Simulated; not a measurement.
**Stack of 1T-PbBrI under germanene, shifted by two thirds of the diagonal in a perpendicular field**

Wanted: the out-of-plane response of the stack of 1T-PbBrI under germanene, shifted by two thirds of the diagonal. A positive field points along +c.

Calculated with an electronic-structure code; plane-wave DFT, LDA, built-in PAW, in the first sound run; inputs show where later runs differ.

**1. Set-up**

The cell holds 5 atoms: 1 I, 1 Pb, 1 Br and 2 Ge. Cell: a = 4.101 Å, b = 4.101 Å, c = 43.578 Å, α = 90.0°, β = 90.0°, γ = 120.0°. Regions: layer 1: 1T-PbBrI, 3 atoms (1 I, 1 Pb and 1 Br); layer 2: germanene, 2 atoms (2 Ge). Vacuum lies along c.

Structure file:

```cif
data_structure
_symmetry_space_group_name_H-M 'P 1'
_symmetry_Int_Tables_number 1
_cell_length_a 4.1012
_cell_length_b 4.1012
_cell_length_c 43.5779
_cell_angle_alpha 90.000
_cell_angle_beta 90.000
_cell_angle_gamma 120.000
_cell_volume 634.78
loop_
_atom_site_label
_atom_site_type_symbol
_atom_site_fract_x
_atom_site_fract_y
_atom_site_fract_z
_atom_site_occupancy
I1 I 0.66667 0.33333 0.42797 1
Pb2 Pb 0.00000 0.00000 0.46125 1
Br3 Br 0.33333 0.66667 0.48506 1
Ge4 Ge 0.33333 0.66667 0.55620 1
Ge5 Ge 0.00000 0.00000 0.57203 1
```

**2. Relaxing the slab**

The starting cell is a guess, so the in-plane lattice and the atoms are relaxed first, with the slab cut off from its images along the normal.

input.yaml reads:

```yaml
crystal:
  lattice:
    - [4.1012105, 0.0, 0.0]
    - [-2.05060525, 3.5517524793, 0.0]
    - [0.0, 0.0, 43.5778610316]
  atoms:
    - { symbol: I, position: [0.6666666667, 0.3333333333, 0.4279696056] }
    - { symbol: Pb, position: [0.0, 0.0, 0.4612499102] }
    - { symbol: Br, position: [0.3333333333, 0.6666666667, 0.4850596273] }
    - { symbol: Ge, position: [0.3333333333, 0.6666666667, 0.5561966663] }
    - { symbol: Ge, position: [0.0, 0.0, 0.5720303944] }
  periodic: [true, true, false]
kpoints:
  mp_grid: { grid: [12, 12, 1] }
hamiltonian:
  xc: lda
scf:
  occupations: { method: fermi_dirac, width: 0.05 }
  convergence: { dr2_threshold: 1.0e-09 }
relax:
  f_tol: 0.004
  max_steps: 90
  cell: {}
output:
  write_potential: true
  write_density: true
  volumetric_format: npy
```

Started as:

```
$ dft run input.yaml --threads 4 --pin off --max-ram 6144MiB --backend cpu --events-out ev --progress --plain --runs-dir out
```

Numbers of over 12 decimals in the logs are rounded to 6 here.

Output:

```text
Warning: relax.cell: scf.convergence.dr2_threshold = 1e-9 eV is looser than the 1.887014908e-10 eV advised for a relaxation that steers and ends on the stress (1e-10 eV for each atom of the cell: 5, times the square of relax.cell.stress_2d_tol = 0.05 N/m over 16.3 Å (the atoms' height at the walk's start and 5 Å past either face), 3.072e-2 GPa, over a crystal's default 0.05). What an SCF threshold leaves in a stress goes as its square root, and in the free energy as the threshold itself, and one threshold admits the most on a small cell: [figures from the program's tests cut] Set scf.convergence.dr2_threshold to 1.887014908e-10 eV or tighter. [rest of the remark cut]
Engine: dft, aarch64-unknown-linux-gnu
Pseudopotentials: kind: paw
Pseudopotential: I, paw, valence charge 17, recommended cutoff 420 eV (normal), I.paw
Pseudopotential: Pb, paw, valence charge 14, recommended cutoff 420 eV (normal), Pb.paw
Pseudopotential: Br, paw, valence charge 7, recommended cutoff 420 eV (normal), Br.paw
Pseudopotential: Ge, paw, valence charge 14, recommended cutoff 420 eV (normal), Ge.paw
Functional definition: SPW92
  exchange = slater_x
  correlation = pw_c
Crystal: 5 atoms, lattice volume = 634.776 Å³
Basis set: ecut = 420 eV, 12313 PW (Γ)
Bands: 40, of which v1, the nominal top of the filled ones, is band 33 counted from 1 (32 counted from 0)
Symmetry: 6 space group operations
Space group: P3m1 (ITA 156), of the structure as read, at distance tolerance 8.6e-5 Å
k-points: 19 of 144 (time reversal used)
Non-local potential: I, projectors of the file, l = 0: 2, l = 1: 2, l = 2: 2, l = 3: 2
Non-local potential: Pb, projectors of the file, l = 0: 2, l = 1: 2, l = 2: 2, l = 3: 2
Non-local potential: Br, projectors of the file, l = 0: 2, l = 1: 2, l = 2: 2
Non-local potential: Ge, projectors of the file, l = 0: 2, l = 1: 2, l = 2: 3, l = 3: 1
PAW form: soft (Blöchl's): semilocal exchange-correlation on the pseudo side does not see the compensation charge
PAW frozen core: I, regenerated for the run's functional, and the local potential with it (the file was generated under x = pbe(κ = 0.804, μ = 0.219515), c = pbe(β = 0.066725))
PAW frozen core: Pb, regenerated for the run's functional, and the local potential with it (the file was generated under x = pbe(κ = 0.804, μ = 0.219515), c = pbe(β = 0.066725))
PAW frozen core: Br, regenerated for the run's functional, and the local potential with it (the file was generated under x = pbe(κ = 0.804, μ = 0.219515), c = pbe(β = 0.066725))
PAW frozen core: Ge, regenerated for the run's functional, and the local potential with it (the file was generated under x = pbe(κ = 0.804, μ = 0.219515), c = pbe(β = 0.066725))
PAW one-centre angular grid: I, 590 points (default); XC on 64 Gauss nodes
PAW one-centre angular grid: Pb, 590 points (default); XC on 64 Gauss nodes
PAW one-centre angular grid: Br, 110 points (default); XC on 64 Gauss nodes
PAW one-centre angular grid: Ge, 590 points (default); XC on 64 Gauss nodes
Initial density: superposition of atomic densities (neutral atoms: chi_scale 0, normalization atom), corrected by the library's trained network
Initial wavefunctions: pseudopotential atomic-orbital guess
Functional: x = slater, c = lda
SCF iter   1: F=—  HF=-30081.332083 eV  |F-HF|=—  |Δ(HF+E_count)|=         —  Δρ=2.35e-3  dr2=1.06e-1  ethr=1.77e-3  ⟨swp⟩=19.3  Hψ=5819  notcnv=0  defer=5
preconditioner: auto → LDOS  [insulator: Δε(μ)=0.220 eV  Ē_g=8.949 eV  σ=0.050 eV  W_gap=0.55  n_scr=78 (ndim 8)  ℏωp=7.2 eV  f_vac=0.764  D(μ)=0.19/eV (n_scr^D=2)  ε∞_Penn≈1.7  β→1.0]
SCF iter   2: F=—  HF=-30081.477616 eV  |F-HF|=—  |Δ(HF+E_count)|=   1.46e-1  Δρ=3.99e-3  dr2=1.43e0  ethr=1.61e-4  ⟨swp⟩=7.5  Hψ=2385  notcnv=0  defer=30
SCF iter   3: F=—  HF=-30081.326289 eV  |F-HF|=—  |Δ(HF+E_count)|=   1.51e-1  Δρ=8.16e-4  dr2=3.34e-2  ethr=1.61e-4  ⟨swp⟩=6.8  Hψ=1832  notcnv=0  defer=25
SCF iter   4: F=—  HF=-30081.321642 eV  |F-HF|=—  |Δ(HF+E_count)|=   4.65e-3  Δρ=3.65e-4  dr2=6.18e-3  ethr=5.06e-5  ⟨swp⟩=4.8  Hψ=1711  notcnv=0  defer=28
SCF iter   5: F=—  HF=-30081.320565 eV  |F-HF|=—  |Δ(HF+E_count)|=   1.08e-3  Δρ=8.12e-5  dr2=2.34e-4  ethr=9.36e-6  ⟨swp⟩=3.2  Hψ=1142  notcnv=0  defer=28
SCF iter   6: F=—  HF=-30081.320524 eV  |F-HF|=—  |Δ(HF+E_count)|=   4.17e-5  Δρ=3.37e-5  dr2=4.44e-5  ethr=3.55e-7  ⟨swp⟩=3.3  Hψ=1493  notcnv=0  defer=28
SCF iter   7: F=—  HF=-30081.320516 eV  |F-HF|=—  |Δ(HF+E_count)|=   7.70e-6  Δρ=1.25e-5  dr2=2.54e-6  ethr=6.73e-8  ⟨swp⟩=3.2  Hψ=1192  notcnv=0  defer=28
SCF iter   8: F=—  HF=-30081.320491 eV  |F-HF|=—  |Δ(HF+E_count)|=   2.45e-5  Δρ=4.11e-6  dr2=8.47e-8  ethr=3.85e-9  ⟨swp⟩=3.3  Hψ=1514  notcnv=0  defer=27
SCF iter   9: F=—  HF=-30081.320491 eV  |F-HF|=—  |Δ(HF+E_count)|=   2.05e-8  Δρ=1.22e-6  dr2=7.49e-9  ethr=1.28e-10  ⟨swp⟩=3.5  Hψ=1721  notcnv=0  defer=27
SCF iter  10: F=-30081.320491 eV  HF=-30081.320491 eV  |F-HF|=1.06e-10  |Δ(HF+E_count)|=   5.42e-9  Δρ=3.54e-7  dr2=7.79e-10  ethr=1.52e-12  ⟨swp⟩=13.4  Hψ=6378  notcnv=0
SCF 1 converged in 10 iterations: F = -30081.320491 eV  dr2 = 7.79e-10
  greatest PAW one-centre occupation: 1.000 electrons in one spin orbital (limit 2), on the I atom at site 0 (counted from 0), in its partial waves of l = 2
relax step   1: F+E_penalty+E_count = -30081.32049139 eV  Δ(F+E_penalty+E_count) = +0.000e0 eV  max|allowed force component| = 4.729e0 eV/Å  Δτ_max = 0.0000 Å  P = +16.937 N/m  Ω = 634.776 Å³  fix = [c, alpha, beta]  reactions: c +0.000 N/m  (10 SCF iters, accepted)
Crystal: 5 atoms, lattice volume = 645.310 Å³
Basis set: ecut = 420 eV, 12457 PW (Γ)
Initial density: handed on by an earlier stage of this run
Initial wavefunctions: those handed on with the density
iter 1 solved again at ethr=9.21e-5 eV; its pass at ethr=3.10e-3 eV (dr2=6.08e-2 eV) is discarded
SCF iter   1: F=—  HF=-30082.811218 eV  |F-HF|=—  |Δ(HF+E_count)|=         —  Δρ=2.02e-3  dr2=6.05e-2  ethr=9.21e-5  ⟨swp⟩=3.6  Hψ=5641  notcnv=0
preconditioner: auto → LDOS  [insulator: Δε(μ)=0.297 eV  Ē_g=8.636 eV  σ=0.050 eV  W_gap=0.52  n_scr=78 (ndim 8)  ℏωp=7.1 eV  f_vac=0.760  D(μ)=0.16/eV (n_scr^D=2)  ε∞_Penn≈1.7  β→1.0]
SCF iter   2: F=—  HF=-30082.897648 eV  |F-HF|=—  |Δ(HF+E_count)|=   8.64e-2  Δρ=3.16e-3  dr2=6.66e-1  ethr=9.17e-5  ⟨swp⟩=6.0  Hψ=2485  notcnv=0  defer=10  recentre
SCF iter   3: F=—  HF=-30082.801986 eV  |F-HF|=—  |Δ(HF+E_count)|=   9.57e-2  Δρ=9.87e-4  dr2=2.67e-2  ethr=9.17e-5  ⟨swp⟩=5.8  Hψ=2092  notcnv=0  defer=28
[...]
relax step   6: F+E_penalty+E_count = -30084.23646212 eV  Δ(F+E_penalty+E_count) = -6.282e-2 eV  max|allowed force component| = 1.052e-1 eV/Å  Δτ_max = 0.1824 Å  P = -0.669 N/m  Ω = 630.280 Å³  energy of the carried Pulay correction = +1.900e-4 eV  fix = [c, alpha, beta]  reactions: c -0.000 N/m  (10 SCF iters, accepted)
relax step   7: F+E_penalty+E_count = -30084.24310603 eV  Δ(F+E_penalty+E_count) = -6.644e-3 eV  max|allowed force component| = 7.609e-2 eV/Å  Δτ_max = 0.0363 Å  P = -0.264 N/m  Ω = 623.650 Å³  energy of the carried Pulay correction = +4.726e-4 eV  fix = [c, alpha, beta]  reactions: c -0.000 N/m  (10 SCF iters, accepted)
relax step   8: F+E_penalty+E_count = -30084.23658594 eV  Δ(F+E_penalty+E_count) = +6.520e-3 eV  max|allowed force component| = 2.164e-1 eV/Å  Δτ_max = 0.0417 Å  P = +0.305 N/m  Ω = 621.982 Å³  energy of the carried Pulay correction = +5.442e-4 eV  fix = [c, alpha, beta]  (10 SCF iters, rejected (line search))
relax step   9: F+E_penalty+E_count = -30084.24477382 eV  Δ(F+E_penalty+E_count) = -1.668e-3 eV  max|allowed force component| = 1.221e-2 eV/Å  Δτ_max = 0.0200 Å  P = -0.018 N/m  Ω = 622.375 Å³  energy of the carried Pulay correction = +5.273e-4 eV  fix = [c, alpha, beta]  reactions: c -0.000 N/m  (10 SCF iters, accepted)
relax step  10: F+E_penalty+E_count = -30084.24501168 eV  Δ(F+E_penalty+E_count) = -2.379e-4 eV  max|allowed force component| = 6.238e-3 eV/Å  Δτ_max = 0.0125 Å  P = +0.039 N/m  Ω = 621.610 Å³  energy of the carried Pulay correction = +5.602e-4 eV  fix = [c, alpha, beta]  reactions: c +0.000 N/m  (9 SCF iters, accepted)
relax step  11: F+E_penalty+E_count = -30084.24502710 eV  Δ(F+E_penalty+E_count) = -1.542e-5 eV  max|allowed force component| = 2.052e-3 eV/Å  Δτ_max = 0.0051 Å  P = +0.002 N/m  Ω = 622.057 Å³  energy of the carried Pulay correction = +5.410e-4 eV  fix = [c, alpha, beta]  reactions: c +0.000 N/m  (7 SCF iters, accepted)
Initial wavefunctions: pseudopotential atomic-orbital guess (no wavefunctions were taken with the density)
iter 1 solved again at ethr=3.55e-6 eV; its pass at ethr=3.10e-3 eV (dr2=2.34e-3 eV) is discarded
SCF iter   1: F=—  HF=-30084.244542 eV  |F-HF|=—  |Δ(HF+E_count)|=         —  Δρ=1.18e-5  dr2=2.75e-7  ethr=3.55e-6  ⟨swp⟩=4.2  Hψ=7166  notcnv=0
eigensolver tolerance schedule: the retry pair's looser diagonalisation over-reported the residual by 8512.91 of it (diagonalisation noise at an unbounded share of the residual, at the tolerance the schedule requests for it); recorded, not acted on — ethr = c·dr2/N_el stays at c = 1.0e-1
preconditioner: auto → LDOS  [metal: Δε(μ)=0.062 eV  Ē_g=8.128 eV  σ=0.050 eV  W_gap=0.30  n_scr=68 (ndim 8)  ℏωp=7.3 eV  f_vac=0.731  D(μ)=0.28/eV (n_scr^D=2)  β→1.0]
SCF iter   2: F=—  HF=-30084.244526 eV  |F-HF|=—  |Δ(HF+E_count)|=   1.56e-5  Δρ=1.02e-5  dr2=6.00e-7  ethr=4.17e-10  ⟨swp⟩=5.7  Hψ=2915  notcnv=0
SCF iter   3: F=—  HF=-30084.244526 eV  |F-HF|=—  |Δ(HF+E_count)|=   3.26e-7  Δρ=1.68e-6  dr2=4.18e-8  ethr=4.17e-10  ⟨swp⟩=2.4  Hψ=1318  notcnv=0
SCF iter   4: F=—  HF=-30084.244526 eV  |F-HF|=—  |Δ(HF+E_count)|=   8.96e-9  Δρ=1.85e-6  dr2=1.26e-7  ethr=6.34e-11  ⟨swp⟩=3.1  Hψ=1565  notcnv=0  recentre
SCF iter   5: F=—  HF=-30084.244526 eV  |F-HF|=—  |Δ(HF+E_count)|=   1.95e-8  Δρ=5.60e-7  dr2=2.67e-8  ethr=6.34e-11  ⟨swp⟩=2.9  Hψ=1250  notcnv=0
SCF iter   6: F=—  HF=-30084.244526 eV  |F-HF|=—  |Δ(HF+E_count)|=   2.47e-9  Δρ=2.26e-7  dr2=1.84e-9  ethr=4.04e-11  ⟨swp⟩=1.9  Hψ=883  notcnv=0
SCF iter   7: F=-30084.244526 eV  HF=-30084.244526 eV  |F-HF|=8.73e-11  |Δ(HF+E_count)|=  1.38e-10  Δρ=1.04e-7  dr2=3.18e-11  ethr=1.52e-12  ⟨swp⟩=16.6  Hψ=5767  notcnv=0
SCF 12 converged in 7 iterations: F = -30084.244526 eV  dr2 = 3.18e-11
relax step  12: F+E_penalty+E_count = -30084.24452580 eV  Δ(F+E_penalty+E_count) = +5.013e-4 eV  max|allowed force component| = 2.040e-3 eV/Å  Δτ_max = 0.0000 Å  P = -0.000 N/m  Ω = 622.057 Å³  fix = [c, alpha, beta]  reactions: c -0.000 N/m  stress off target by 4.57e-4 N/m on what of the cell is left free  SCF on the basis re-selected at this cell (its energy is not comparable with the rows above)  (7 SCF iters)
basis re-selected at this cell: Δ(F+E_penalty+E_count) = +5.013e-4 eV, ΔP = -0.002 N/m vs the last step (what re-selecting the basis moved, of the pressure what is left beyond the Pulay correction that the steps carried, after the strain that the cell walked since its last selection, with what the two solves' SCF thresholds leave and, on support functions, any second-order correction that the steps lacked; it is no m [...]
WARN: The output density's exchange-correlation potential varies sharply where the density is thin. Do not read a vacuum level from v_tot or v_xc, or from such a field of the output density. On a cell that repeats whose density bears no net charge and no dipole along the vacuum's axis use v_es (v_loc + v_h of the components); under efield.dipole_correction with no amplitude use v_es + v_field, which holds any externa [...]
SCF converged after 7 iterations
Free energy (F): -30084.244526 eV
Harris-Foulkes:  -30084.244526 eV  (|F-HF|=8.73e-11)
Internal energy: -30084.242494 eV  (E = F + TS)
E sigma→0 (E₀):  -30084.243510 eV
Entropy (-TS):   -0.002032 eV (-0.406 meV/atom)
Fermi energy:    -4.596373 eV
--- Per-component energies (eV) ---
  E_band       = -1591.602394
  E_kinetic    = 833.820574
  E_local      = -209374.261773  (includes V_loc(G=0)·N_el)
  E_nonlocal   = 1180.280396
  E_hartree    = 103828.225094
  E_xc         = -757.532814
  E_vxc        = -496.286521  (∫ρ·V_xc dr)
  E_paw        = -20799.815440  (= ΣΔE_a)
  E_vpaw       = -1391.605811  (= ΣTr[D̂ρ^β])
  E_aug_tail   = 0.000720  (compensation charges beyond the density's cutoff)
  E_ewald      = 95000.314084
  E_core_change = 4.726665  (= ΣΔE_core)
  E_smearing   = -0.002032  (= −TS)
  E_closure    = -0.000000  (closes the sum)
  Σ components = -30084.244526   (vs F -30084.244526, Δ=0.00e0)
--- Forces (eV/Å), atoms counted from 1 ---
  atom   1  I      0.00000000     0.00000000     0.00048337
  atom   2  Pb    -0.00000000     0.00000000     0.00072941
  atom   3  Br     0.00000000    -0.00000000    -0.00208769
  atom   4  Ge     0.00000000     0.00000000    -0.00132773
  atom   5  Ge     0.00000000     0.00000000     0.00196540
  max |Σ_I F_I| component: 2.37e-4 eV/Å
--- 2D stress c σ (N/m, compression-positive) ---
       -0.000457       0.000000       0.000000
        0.000000      -0.000457       0.000000
        0.000000       0.000000      -0.000000
  P = ½ c Tr σ = -0.0005 N/m
--- Band table (eV; the first three rows and the last of 19) ---
  k-point 0: bands = [... 29 lower, -6.6025, -6.6025, -5.2026, -5.2026, -4.4825, -3.5085, -2.1674, -2.1674, ... 3 higher]
  k-point 1: bands = [... 29 lower, -6.6650, -6.5243, -5.9774, -5.3567, -3.5941, -3.2179, -2.4824, -2.1338, ... 3 higher]
  k-point 2: bands = [... 29 lower, -6.8209, -6.7458, -6.2759, -5.7117, -3.2175, -2.9085, -2.4777, -2.0841, ... 3 higher]
  k-point 18: bands = [... 29 lower, -8.4177, -7.9882, -7.1746, -4.6221, -4.5604, -3.1499, -3.0220, -1.7364, ... 3 higher]
  the weakly bound empty levels are not read free of the cell's end (no_gap_told)
--- Relaxed structure (11 steps of the walk, 10 accepted, 1 SCFs on fresh bases) ---
  F+E_penalty+E_count = -30084.24452580 eV   max|allowed force component| = 2.040e-3 eV/Å   (the final SCF, on the basis selected at the relaxed cell)
  cell:  # Å, volume = 622.0569 Å³
    - [4.059914, 0, 0]
    - [-2.029957, 3.515988, 0]
    - [0, 0, 43.5778610316]
  atoms:
    - { symbol: I, position: [0.666667, 0.333333, 0.404833] }
    - { symbol: Pb, position: [-1.480297366145334e-17, -3.330669073907781e-17, 0.452853] }
    - { symbol: Br, position: [0.333333, 0.666667, 0.495270] }
    - { symbol: Ge, position: [0.333333, 0.666667, 0.567467] }
    - { symbol: Ge, position: [-1.4802973661453342e-17, -3.330669073907781e-17, 0.582084] }
```

Wall time 4.8 min (4 threads of Arm Neoverse N1, shared host); peak memory 1.2 GiB.

The steps of the relaxation:

```csv
step,energy less that of the first step (eV),largest force component (eV/Å),volume (Å³)
1,0.0000,4.7294,634.78
2,-1.4772,2.6662,645.31
3,-2.2900,1.4415,651.57
4,-2.6762,0.7287,652.47
5,-2.8532,0.2709,645.89
6,-2.9160,0.1052,630.28
7,-2.9226,0.0761,623.65
8,-2.9161,0.2164,621.98
9,-2.9243,0.0122,622.38
10,-2.9245,0.0062,621.61
11,-2.9245,0.0021,622.06
12*,-2.9240,0.0020,622.06
```

Relaxation steps marked * repeat the geometry before them on a plane-wave basis chosen anew for their cell, so energy and pressure can jump there. Relaxation step 8 was tried and not accepted.

The run keeps the 6 symmetry operations that it works with, so distortions that break them were not tested.

```csv
cell as run,before,after,change
a (Å),4.101,4.060,-1.0 %
b (Å),4.101,4.060,-1.0 %
```

The atoms that moved most (Å, along periodic axes as changes of fractional coordinates times the final cell, across vacuum about the mean position):

```csv
atom,dx,dy,dz,length
I1,0.000,0.000,-1.008,1.008
Ge4,0.000,0.000,0.491,0.491
Br3,0.000,0.000,0.445,0.445
Ge5,0.000,0.000,0.438,0.438
Pb2,0.000,0.000,-0.366,0.366
```

This step gave:

| Property | Result |
| --- | --- |
| energy at zero smearing | -30084.2435 eV |

The lattice constant a goes from 4.101 to 4.060 Å.

(Continued in part 2 of 4.)

[Logs are printed without paths, hosts, clocks, repeated set-up lines and the standing remarks that a program may print on its own settings, such as how far it seeks lower states.]

[Hosts, paths, dates, database ids (printed as entryN), source tags and the programs' standing remarks are cut or masked in the printed files.]

[Maps of the electrostatic potential energy from the program leave out the sawtooth potential of an applied field or a dipole correction, so their vacuum need not be flat; planar profiles and work functions include it.]
